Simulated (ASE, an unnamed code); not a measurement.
# Electronic structure of random wurtzite alloy of AlN and GaN (72 atoms)

Wanted: forces, charges and levels of random wurtzite alloy of AlN and GaN (72 atoms).

Calculated with the unnamed code; Kohn-Sham DFT, PBEsol, PAW (set soft_2), plane waves.

## 1. The structure

The cell holds 72 atoms: 22 Ga, 36 N and 14 Al. Its edges and angles: a = 9.477 Å, b = 9.477 Å, c = 10.212 Å, α = 90.0°, β = 90.0°, γ = 120.0°. It derives from AlN (wurtzite) and GaN, repeated 3×3×2. Wurtzite AlN, 3 x 3 x 2 conventional cells, 22 of 36 Al sites given to Ga at random (x = 0.611), lattice by Vegard's rule (a = 3.159 Å, c = 5.106 Å); not relaxed, displaced by a Gaussian of 0.02 Å.

As a file:

```xyz
72
Lattice="9.4773 0.0000 0.0000 -4.7386 8.2076 0.0000 0.0000 0.0000 10.2122" Properties=species:S:1:pos:R:3 pbc="T T T"
Ga    0.0066    0.0172    0.0108
N    -0.0149    1.8474    0.6221
Al   -0.0002    1.8234    2.5340
N     9.4392    0.0129    3.1597
Ga    0.0061    0.0131    5.0972
N    -0.0258    1.8421    5.7284
Al   -0.0129    1.8382    7.6311
N     0.0059    0.0387    8.2678
Ga    7.8772    2.7608    0.0045
N    -1.6239    4.5330    0.6202
Ga   -1.5978    4.5523    2.5378
N     7.8807    2.7459    3.1789
Ga   -1.5839    2.7721    5.0701
N    -1.5838    4.5534    5.7358
Al   -1.6041    4.5317    7.6584
N     7.8855    2.7493    8.2701
Ga    6.2909    5.4579   10.1852
N    -3.1556    7.2850    0.6009
Al   -3.1782    7.2992    2.5918
N     6.2977    5.4547    3.1646
Ga    6.2744    5.4492    5.1323
N    -3.1547    7.2939    5.7466
Ga   -3.1328    7.3056    7.6498
N    -3.1600    5.5017    8.2483
Al    3.1908    0.0086    0.0056
N     3.1821    1.8281    0.6122
Al    3.1575    1.8634    2.5346
N    -1.5992    8.1979    3.1898
Ga   -1.5673    8.1917    5.1270
N     3.1765    1.8004    5.7050
Al    3.1682    1.8222    7.6493
N     3.1442    0.0002    8.2982
Al    1.6152    2.7298   10.2061
N     1.5788    4.5819    0.6322
Al    1.5902    4.5333    2.5438
N     1.5733    2.7645    3.2012
Ga    1.5984    2.7545    5.1281
N     1.5988    4.6141    5.7208
Ga    1.6195    4.5926    7.6782
N     1.5902    2.7553    8.2466
Ga   -0.0345    5.4696   10.2006
N    -0.0010    7.2951    0.6682
Ga   -0.0135    7.2732    2.5538
N    -0.0141    5.4705    3.1661
Al   -0.0045    5.4627    5.1088
N    -0.0305    7.2902    5.7400
Ga    0.0065    7.3181    7.6470
N     0.0199    5.4965    8.2695
Ga    6.3374    0.0281    0.0183
N     6.3318    1.8480    0.5860
Ga    6.3322    1.8256    2.5362
N     1.6039    8.1924    3.1902
Ga    6.3116    0.0311    5.1329
N     6.2775    1.8534    5.7507
Ga    6.3702    1.8103    7.6948
N     6.3192    0.0287    8.2794
Al    4.7312    2.7334   10.1944
N     4.7288    4.5610    0.6419
Al    4.7209    4.5428    2.5443
N     4.7518    2.7298    3.1583
Ga    4.7265    2.7302    5.0738
N     4.7425    4.5813    5.7328
Al    4.7207    4.5542    7.6476
N     4.7290    2.7213    8.2923
Ga    3.1492    5.4703    0.0161
N     3.1621    7.3550    0.6159
Ga    3.1569    7.2757    2.5471
N     3.1779    5.4634    3.1692
Al    3.1872    5.4246    5.1352
N     3.1845    7.2891    5.6863
Ga    3.1498    7.3019    7.6464
N     3.1405    5.4637    8.2779
```

What the set-up can't give: The host structure and its lattice constant were typed by rule, without a check against the phase diagram. Only the Γ point is sampled, in a cell whose shortest periodic width is 8 Å.

## 2. Plane-wave single point

One self-consistent run at the given positions yields energy and forces.

input.yaml

```yaml
crystal:
  lattice:
    - [9.4773, 0.0, 0.0]
    - [-4.73865, 8.20758, 0.0]
    - [0.0, 0.0, 10.2122]
  atoms:
    - { symbol: Ga, position: [0.00175, 0.0021, 0.00106] }
    - { symbol: "N", position: [0.11097, 0.22509, 0.06092] }
    - { symbol: Al, position: [0.11106, 0.22216, 0.24813] }
    - { symbol: "N", position: [0.99677, 0.00157, 0.3094] }
    [... 62 atom lines left out ...]
    - { symbol: Ga, position: [0.77633, 0.88646, 0.24942] }
    - { symbol: "N", position: [0.66814, 0.66565, 0.31033] }
    - { symbol: Al, position: [0.66676, 0.66092, 0.50285] }
    - { symbol: "N", position: [0.78006, 0.88809, 0.55681] }
    - { symbol: Ga, position: [0.77718, 0.88965, 0.74875] }
    - { symbol: "N", position: [0.66422, 0.66569, 0.81059] }
kpoints:
  mp_grid: { grid: [1, 1, 1] }
hamiltonian:
  xc: pbesol
scf:
  occupations: { method: fermi_dirac, width: 0.05 }
output:
  forces: true
  stress: true
  populations: true
  dos:
    method: { smearing: { sigma: 0.08 } }
    de: 0.1
    projected: { site_lists: { Al: [Al], Ga: [Ga], "N": ["N"] } }
  eigenvalues: true
  write_density: true
  write_potential: true
  volumetric_format: npy
```

The run is started by

```bash
$ dft run input.yaml --threads 8 --pin off --max-ram 15872MiB --backend cpu --events-out ev --progress --plain --runs-dir out
```

Numbers of over 12 decimals in the logs are rounded to 6 here.

The program printed:

```text
Engine: dft, aarch64-unknown-linux-gnu
Pseudopotentials: kind: paw
Pseudopotential: Ga, paw, valence charge 13, recommended cutoff 420 eV (normal), Ga.paw
Pseudopotential: N, paw, valence charge 5, recommended cutoff 420 eV (normal), N.paw
Pseudopotential: Al, paw, valence charge 3, recommended cutoff 420 eV (normal), Al.paw
[... 3 lines on functional and potentials left out ...]
Crystal: 72 atoms, lattice volume = 794.363 Å³
Basis set: ecut = 420 eV, 15467 PW (Γ), exchange–correlation on 128×128×144 points (8 copies of the dense FFT grid, shifted against one another)
Bands: 326, of which v1, the nominal top of the filled ones, is band 254 counted from 1 (253 counted from 0)
Symmetry: 1 space group operations
Space group: P1 (ITA 1), of the structure as read, at distance tolerance 9.3e-5 Å
k-points: 1
[... 10 lines on functional and potentials left out ...]
Initial density: superposition of atomic densities (neutral atoms: chi_scale 0, normalization atom), corrected by the library's trained network
Initial wavefunctions: pseudopotential atomic-orbital guess
Functional: x = pbesol(κ = 0.804, μ = 0.123457), c = pbesol(β = 0.046)
SCF iter   1: F=—  HF=-103379.622455 eV  |F-HF|=—  |Δ(HF+E_count)|=         —  Δρ=8.08e-3  dr2=4.39e-1  ethr=1.77e-3  ⟨swp⟩=6.0  Hψ=1268  notcnv=0  defer=3
preconditioner: auto → Resta (q_TF=auto, 2.532 Å⁻¹)  ε∞=4.6  [insulator: Δε(μ)=2.554 eV  Ē_g=15.738 eV  σ=0.050 eV  W_gap=1.00  n_scr=212 (ndim 8)  ℏωp=29.7 eV  f_vac=0.000  D(μ)=0.00/eV (n_scr^D=0)  ε∞_Penn≈4.6]
SCF iter   2: F=—  HF=-103379.499691 eV  |F-HF|=—  |Δ(HF+E_count)|=   1.23e-1  Δρ=2.02e-3  dr2=2.71e-2  ethr=8.64e-5  ⟨swp⟩=2.0  Hψ=452  notcnv=0  defer=62
SCF iter   3: F=—  HF=-103379.495759 eV  |F-HF|=—  |Δ(HF+E_count)|=   3.93e-3  Δρ=8.22e-4  dr2=5.29e-3  ethr=5.33e-6  ⟨swp⟩=2.0  Hψ=357  notcnv=0  defer=62
SCF iter   4: F=—  HF=-103379.495258 eV  |F-HF|=—  |Δ(HF+E_count)|=   5.01e-4  Δρ=2.69e-4  dr2=4.53e-4  ethr=1.04e-6  ⟨swp⟩=2.0  Hψ=475  notcnv=0  defer=62
SCF iter   5: F=—  HF=-103379.495102 eV  |F-HF|=—  |Δ(HF+E_count)|=   1.56e-4  Δρ=8.94e-5  dr2=6.43e-5  ethr=8.92e-8  ⟨swp⟩=2.0  Hψ=518  notcnv=0  defer=62
SCF iter   6: F=—  HF=-103379.494728 eV  |F-HF|=—  |Δ(HF+E_count)|=   3.73e-4  Δρ=2.91e-5  dr2=7.61e-6  ethr=1.27e-8  ⟨swp⟩=2.0  Hψ=570  notcnv=0  defer=62
SCF iter   7: F=—  HF=-103379.494727 eV  |F-HF|=—  |Δ(HF+E_count)|=   1.42e-6  Δρ=8.62e-6  dr2=5.37e-7  ethr=1.50e-9  ⟨swp⟩=2.0  Hψ=514  notcnv=0  defer=62
SCF iter   8: F=-103379.494727 eV  HF=-103379.494727 eV  |F-HF|=6.05e-9  |Δ(HF+E_count)|=   6.33e-8  Δρ=2.49e-6  dr2=5.21e-8  ethr=1.97e-11  ⟨swp⟩=16.0  Hψ=2556  notcnv=0
SCF 1 converged in 8 iterations: F = -103379.494727 eV  dr2 = 5.21e-8
  greatest PAW one-centre occupation: 0.996 electrons in one spin orbital (limit 2), on the Ga atom at site 38 (counted from 0), in its partial waves of l = 2
SCF converged after 8 iterations
Free energy (F): -103379.494727 eV
Harris-Foulkes:  -103379.494727 eV  (|F-HF|=6.05e-9)
Internal energy: -103379.494727 eV  (E = F + TS)
E sigma→0 (E₀):  -103379.494727 eV
Fermi energy:    10.092533 eV
--- Per-component energies (eV) ---
  E_band       = -61.371891
  E_kinetic    = 7666.458672
  E_local      = -54720.884468  (includes V_loc(G=0)·N_el)
  E_nonlocal   = 11240.327442
  E_hartree    = 25077.546871
  E_xc         = -4218.291080
  E_vxc        = -4449.588136  (∫ρ·V_xc dr)
  E_paw        = -53766.233489  (= ΣΔE_a)
  E_vpaw       = -9952.782690  (= ΣTr[D̂ρ^β])
  E_aug_tail   = 0.001587  (compensation charges beyond the density's cutoff)
  E_ewald      = -34678.685279
  E_core_change = 20.265016  (= ΣΔE_core)
  E_smearing   = -0.000000  (= −TS)
  E_closure    = 0.000000  (closes the sum)
  Σ components = -103379.494727   (vs F -103379.494727, Δ=0.00e0)
--- Forces (eV/Å), atoms counted from 1 ---
  atom   1  Ga     0.26435863    -0.00922212    -0.44444158
  atom   2  N      1.15049511     0.53382940     0.42819297
  atom   3  Al    -0.19262815     0.17057430     0.47797266
  atom   4  N      1.30423912     0.45250383    -0.46029810
  atom   5  Ga     0.00324957     0.01787040     0.02686739
  atom   6  N      0.41925822     0.08590399     0.49599740
  atom   7  Al     0.25815139     0.08323327     0.47423629
  atom   8  N     -0.19202939     0.33264610    -0.21368141
  atom   9  Ga     0.55332734    -0.47949868    -0.41931154
  atom  10  N      0.38649688     0.73843940    -0.19046691
  atom  11  Ga    -0.00510350     0.36059931     0.32871434
  atom  12  N      0.98830600    -0.56634055    -0.79676483
  atom  13  Ga    -0.36406575    -0.54789351     0.58488949
  atom  14  N      0.58400925     0.66866360     0.47754108
[...]
atom  71  Ga     0.48240186     0.12626376    -0.09788685
  atom  72  N      1.60313201     0.26383787     0.04971623
  max |Σ_I F_I| component: 5.85e-5 eV/Å
--- Stress (GPa, compression-positive) ---
        0.852010       0.281475       0.174729
        0.281477       0.877264      -0.230728
        0.174727      -0.230737      -0.242493
  P = ⅓ Tr σ = 0.4956 GPa (4.956 kbar)
--- Band table (eV) ---
  k-point 0: bands = ["-7.0365", "-6.5079", "-6.4298", "-6.3475", [... 310 levels ...], "17.6021", "17.6122", "17.6359", "17.6606", "17.7920", "17.8316", "17.8634", "17.9271", "17.9820", "18.0431", "18.3315", "18.3661"]
--- Löwdin populations: 72 sites ---
  site symbol       q [e]
     0     Ga     12.2533
     1      N      5.8690
     2     Al      1.9028
[...]
71      N      5.8021
  spilling = 0.003439 (of n_electrons = 508.000000)
```

Elapsed: 5.5 s, on 8 threads of Arm Neoverse V2, shared host; peak memory 1.1 GiB.

The run gave:

```
free energy                                      : -103379.4947 eV
free energy per atom                             : -1435.8263 eV/atom
SCF cycles                                       : 8
pressure                                         : 0.4956 GPa
r.m.s. force component                           : 0.5595 eV/Å
longest force                                    : 1.625 eV/Å
Fermi energy                                     : 10.09 eV
gap (highest filled to lowest empty level) : 2.604 eV
spilling of the projection                       : 0.003439
```

Length of the force by element:

```
element  coordination  atoms  mean length of the force (eV/Å)  spread   least  most
     Al           all     14                            0.687   0.324   0.171  1.47
     Ga           all     22                            0.647   0.350  0.0324  1.42
      N           all     36                             1.09   0.353   0.259  1.63
```

Löwdin charges by element (they lack the spilled electrons, 0.024 e an atom on average):

```
element  coordination  atoms  mean charge (e)  spread  least    most
     Al           all     14             1.09  0.0101   1.08    1.11
     Ga           all     22            0.755  0.0053  0.745   0.767
      N           all     36           -0.839  0.0664  -1.01  -0.731
```

Charge against the make-up of the first shell:

| Al neighbours of N | atoms | mean charge (e) |
| --- | --- | --- |
| 0 | 6 | -0.734 |
| 1 | 10 | -0.801 |
| 2 | 15 | -0.869 |
| 3 | 4 | -0.933 |
| 4 | 1 | -1.01 |

Density of states as counts of states in windows of 1 eV (from the Fermi level), total and the larger projections:

```csv
from (eV),to (eV),total,N p,Ga p,Al p,Ga s,N s
-10,-9,0.0,0.0,0.0,0.0,0.0,0.0
-9,-8,2.0,1.1,0.3,0.2,0.4,0.0
-8,-7,15.7,8.8,0.6,0.3,4.9,0.5
-7,-6,47.5,27.6,5.5,3.2,4.9,2.6
-6,-5,21.8,13.8,2.4,1.5,1.1,1.2
-5,-4,17.7,12.5,1.9,1.0,0.4,0.8
-4,-3,40.9,32.2,4.3,2.4,0.4,0.4
-3,-2,52.6,44.3,4.3,2.4,0.2,0.0
-2,-1,17.9,16.3,0.7,0.2,0.0,0.0
-1,1,0.0,0.0,0.0,0.0,0.0,0.0
1,2,2.0,0.0,0.0,0.0,0.6,1.0
2,3,0.0,0.0,0.0,0.0,0.0,0.0
3,4,39.9,3.8,10.6,8.2,4.1,8.5
4,5,18.1,1.8,3.9,2.9,2.8,3.4
```

The curve was stored every 0.10 eV, coarse against its broadening of 0.08 eV, so these counts are rough.

Between -18 and -10 eV lie 292 more states.

The levels nearest the highest filled one (over half full), pooled over k-points and spins:

```csv
level less the highest filled one (eV),occupation
-0.512,2
-0.467,2
-0.433,2
-0.0503,2
-0.0094,2
0,2
2.60,0
4.67,0
4.73,0
4.74,0
4.79,0
4.81,0
```

Electrostatic potential energy in the ac plane at fractional y = 0.000, with atoms of Ga and N and Al within 0.2 Å of it. With pseudopotentials it is smooth inside the atoms' cores, unlike the true potential.

Values in eV, 13 rows by 16 columns, each cell a mean:
```
-11  -1  11   9  -3  -2  -4   8  11   0 -11  -9   5  11   5  -9
 -9   9  12  12   3 -13   4  11  11   9 -10  -3  11  12  11  -2
-36   2   5   6 -12 -37 -10   6   4   2 -36 -26   7   4   7 -25
  7   9   2   4   9   7  10   4   1   8   7   8   7   1   7   8
 11  11  11  11  11  10  11  11  10  11  10  10  11  11  11  11
 -7   3  10  10  -2  -9  -2   9  10   3  -8  -6   7  11   8  -5
-12  -6  10   8 -10 -11 -11   7  10  -6 -12 -12   2  11   2 -12
 -3   6  11  11   4  -4   3  11  12   7  -2   0  10  12  10  -1
-29   6   9  10  -9 -34  -6  10  10   6 -31 -23   9  10   9 -23
-15   6   1   4   0 -17   2   4   2   7 -13  -8   6   1   6 -11
 12  10   7   8  11  12  11   9   8  11  12  12  10   7  10  12
  3   9  12  11   8   3   7  11  11   9   3   5  10  11  11   5
-12  -4  10   8  -4   0  -5   7  10  -3 -12 -12   2  10   3 -12
```
Columns run along a (9.5 Å; values clipped at the 3rd and 97th percentile), rows up along c (10.2 Å). Atoms in or near the plane, at fractional coordinates: Ga at (0.00, 0.00), N at (0.00, 0.31), Ga at (0.00, 0.50), N at (0.00, 0.81), Al at (0.34, 0.00), N at (0.33, 0.31), Ga at (0.33, 0.50), N at (0.33, 0.81), Ga at (0.67, 0.00), N at (0.67, 0.31), Ga at (0.67, 0.50), N at (0.67, 0.81).

Valence density in the ac plane at fractional y = 0.000, with atoms of Ga and N and Al within 0.2 Å of it. It is the smooth field of the valence electrons, not physical close to the nuclei.

Ten steps, logarithmic in the rise over the least value, from '0' (0 e/Å³) to '9' (36 e/Å³), each cell a mean:
```
852000000000000136852000137
321000001110000012221000012
221000012321000012321000012
432000134432000124432000124
542101134542101134542101134
432111123332111123432111123
111011111111111111111111011
000000000000000000000000000
000000000000000000000000000
110111101111111101110111101
531111124531111124531111124
962111148972111148962111148
852000136852000136851000137
321000012221000012221000012
221000012321000012321000012
432000134432000124442000134
542100134542100134542101134
431100123331111123332111123
110000011110010011111011011
000000000000000000000000000
000000000000000000000000000
110111000000111101111111101
531111100001111124531111124
962111100000111138972111148
```
Columns run along a (9.5 Å), rows up along c (10.2 Å). Atoms in or near the plane, at fractional coordinates: Ga at (0.00, 0.00), N at (0.00, 0.31), Ga at (0.00, 0.50), N at (0.00, 0.81), Al at (0.34, 0.00), N at (0.33, 0.31), Ga at (0.33, 0.50), N at (0.33, 0.81), Ga at (0.67, 0.00), N at (0.67, 0.31), Ga at (0.67, 0.50), N at (0.67, 0.81).

Mean Löwdin charges: Al +1.09, Ga +0.76, N -0.84 e (they miss 0.34 % of the electrons, so they add up to more than the cell's charge). The charge on N changes by -0.067 e for each Al neighbour that takes the place of another kind, on average. The largest share in the top eV of filled states is N p (92 % of the projected weight), and in the lowest eV of empty states N s (49 % of the projected weight).

## 3. Local order

These statistics describe the geometry on which the runs were made.

Density 5.05 g/cm³, 11.03 Å³ an atom.

g(r), total and by pair (bins of 0.2 Å):

| r (Å) | total | N-N | N-Ga | N-Al | Ga-Ga | Ga-Al | Al-Al |
| --- | --- | --- | --- | --- | --- | --- | --- |
| 1.80 | 0.52 | 0.00 | 1.25 | 0.71 | 0.00 | 0.00 | 0.00 |
| 2.00 | 4.19 | 0.00 | 8.15 | 8.70 | 0.00 | 0.00 | 0.00 |
| 2.20 | 0.00 | 0.00 | 0.00 | 0.00 | 0.00 | 0.00 | 0.00 |
| 2.40 | 0.00 | 0.00 | 0.00 | 0.00 | 0.00 | 0.00 | 0.00 |
| 2.60 | 0.00 | 0.00 | 0.00 | 0.00 | 0.00 | 0.00 | 0.00 |
| 2.80 | 0.00 | 0.00 | 0.00 | 0.00 | 0.00 | 0.00 | 0.00 |
| 3.00 | 0.30 | 0.52 | 0.00 | 0.00 | 0.83 | 0.43 | 1.02 |
| 3.20 | 5.44 | 10.12 | 0.87 | 0.87 | 9.85 | 10.09 | 9.80 |
| 3.40 | 0.00 | 0.00 | 0.00 | 0.00 | 0.00 | 0.00 | 0.00 |
| 3.60 | 1.48 | 0.00 | 2.93 | 2.98 | 0.00 | 0.00 | 0.00 |
| 3.80 | 1.41 | 0.00 | 2.84 | 2.79 | 0.00 | 0.00 | 0.00 |
| 4.00 | 0.00 | 0.00 | 0.00 | 0.00 | 0.00 | 0.00 | 0.00 |
| 4.20 | 0.00 | 0.00 | 0.00 | 0.00 | 0.00 | 0.00 | 0.00 |
| 4.40 | 2.28 | 2.59 | 2.12 | 1.76 | 2.51 | 2.70 | 2.29 |
| 4.60 | 0.36 | 0.07 | 0.51 | 0.86 | 0.06 | 0.10 | 0.16 |
| 4.80 | 1.51 | 0.00 | 2.98 | 3.07 | 0.00 | 0.00 | 0.00 |
| 5.00 | 0.31 | 0.25 | 0.36 | 0.28 | 0.35 | 0.32 | 0.25 |
| 5.20 | 0.19 | 0.43 | 0.00 | 0.00 | 0.35 | 0.31 | 0.49 |
| 5.40 | 2.37 | 4.75 | 0.00 | 0.00 | 4.31 | 5.37 | 3.68 |
| 5.60 | 0.28 | 0.55 | 0.00 | 0.00 | 0.52 | 0.70 | 0.42 |
| 5.80 | 1.18 | 0.00 | 2.35 | 2.35 | 0.00 | 0.00 | 0.00 |
| 6.00 | 1.83 | 2.92 | 0.73 | 0.73 | 3.05 | 2.73 | 3.21 |
| 6.20 | 0.31 | 0.40 | 0.24 | 0.22 | 0.33 | 0.44 | 0.25 |
| 6.40 | 1.01 | 0.93 | 1.07 | 1.09 | 0.98 | 0.90 | 1.04 |
| 6.60 | 1.81 | 0.00 | 3.64 | 3.63 | 0.00 | 0.00 | 0.00 |
| 6.80 | 0.28 | 0.00 | 0.56 | 0.57 | 0.00 | 0.00 | 0.00 |
| 7.00 | 1.55 | 2.01 | 1.09 | 1.11 | 1.87 | 2.21 | 1.62 |
| 7.20 | 0.19 | 0.11 | 0.28 | 0.23 | 0.18 | 0.02 | 0.32 |

Bonds by pair of elements; cutoffs follow the first minimum of g(r), held within bounds set by covalent radii, and pairs that aren't listed don't count as bonded:

```
pair A-B  cutoff (Å)  bonds  mean length (Å)  spread (Å)  shortest (Å)  B about A  A about B
    N-Ga        2.38     88             1.93       0.026          1.85       2.44          4
    N-Al        2.38     56             1.93       0.025          1.87       1.56          4
```

How many atoms have how many bonded neighbours:

```
element  mean   4
     Al     4  14
     Ga     4  22
      N     4  36
```

Bond angles, per cent of each kind in bins of 5°:

| angle (°) | N-Ga-N | Al-N-Ga | N-Al-N | Ga-N-Ga | Al-N-Al |
| --- | --- | --- | --- | --- | --- |
| 100–105 | 1.5 | 0.0 | 0.0 | 0.0 | 0.0 |
| 105–110 | 58.3 | 61.8 | 69.0 | 72.8 | 78.8 |
| 110–115 | 40.2 | 38.2 | 31.0 | 27.2 | 21.2 |

Bond angles (no mean is given where the spread exceeds 20°):

| angle | count | mean (°) | spread (°) |
| --- | --- | --- | --- |
| N-Ga-N | 132 | 110 | 1.4 |
| Al-N-Ga | 102 | 110 | 1.4 |
| N-Al-N | 84 | 110 | 1.4 |
| Ga-N-Ga | 81 | 109 | 1.4 |
| Al-N-Al | 33 | 109 | 1.3 |

Rings of the network by King's shortest-path rule, up to 12 atoms, one path for each pair of neighbours; H, halogens, alkali and alkaline-earth atoms are left out, and the last column divides by all other atoms, bonded or not:

```
ring size (atoms)  rings  per network atom
                6    142              1.97
```

For some of the pairs, g(r) has its first main peak near 3.15 Å (N-N), 1.93 Å (N-Ga), 1.93 Å (N-Al), 3.14 Å (Ga-Ga), 3.15 Å (Ga-Al) and 3.14 Å (Al-Al). Counting bonds as in the table, all Al atoms have 4, all Ga atoms have 4 and all N atoms have 4 bonded neighbours. The N-Ga-N angle averages 110° with a spread of 1.4°. All rings counted have 6 atoms.

Local excerpt of 8 atoms (numbers count through the whole input) about N72, which bears the longest force; x, y, z are measured from there.

```csv
atom,x,y,z,distance (Å),bonds,Löwdin charge (e),Fx,Fy,Fz (eV/Å)
N72,0.00,0.00,0.00,0.00,4,-0.80,1.60,0.26,0.05
Ga39,-1.52,-0.87,-0.60,1.85,4,0.74,-1.08,-0.49,-0.45
Al63,1.58,-0.91,-0.63,1.93,4,1.10,0.35,-0.03,0.48
Ga71,0.01,1.84,-0.63,1.94,4,0.75,0.48,0.13,-0.10
Ga65,0.01,0.01,1.95,1.95,4,0.75,0.13,0.60,-0.08
N38,-1.54,-0.85,-2.56,3.10,4,-0.88,-0.18,-0.05,-0.34
N48,-3.12,0.03,-0.01,3.12,4,-0.79,-1.08,-0.71,-0.19
N40,-1.55,-2.71,-0.03,3.12,4,-0.93,-0.06,-0.97,0.53
```

The column of bonds counts only the pairs N-Ga within 2.38 Å, N-Al within 2.38 Å; other neighbours, such as metal atoms beside each other in a compound, aren't counted, and periodic images can show an atom twice.

## 4. Results

```yaml
free_energy_per_atom: -1435.8263 eV/atom
density: 5.05 g/cm³
pressure: 0.4956 GPa
r_m_s_force_component: 0.5595 eV/Å
spacing_of_highest_filled_and_lowest_empty_level: 2.604 eV
wall_time_of_the_1_dft_run: 5.5 s
```

What this shows: The highest filled and lowest empty levels differ by 2.60 eV at Γ alone; the mesh holds the band edges only if they fold onto it, so the gap at this level can be narrower or closed, while semilocal functionals tend to narrow gaps against experiment. Counting bonds as in the table, all Al atoms have 4, all Ga atoms have 4 and all N atoms have 4 bonded neighbours.

What to keep in mind: The geometry was built by rule, was displaced at random and isn't relaxed at this level: its force components are 0.56 eV/Å r.m.s.

[Logs are printed without paths, hosts, clocks, repeated set-up lines and the standing remarks that a program may print on its own settings, such as how far it seeks lower states.]

[Hosts, paths, dates, database ids (printed as entryN), source tags and the programs' standing remarks are cut or masked in the printed files.]
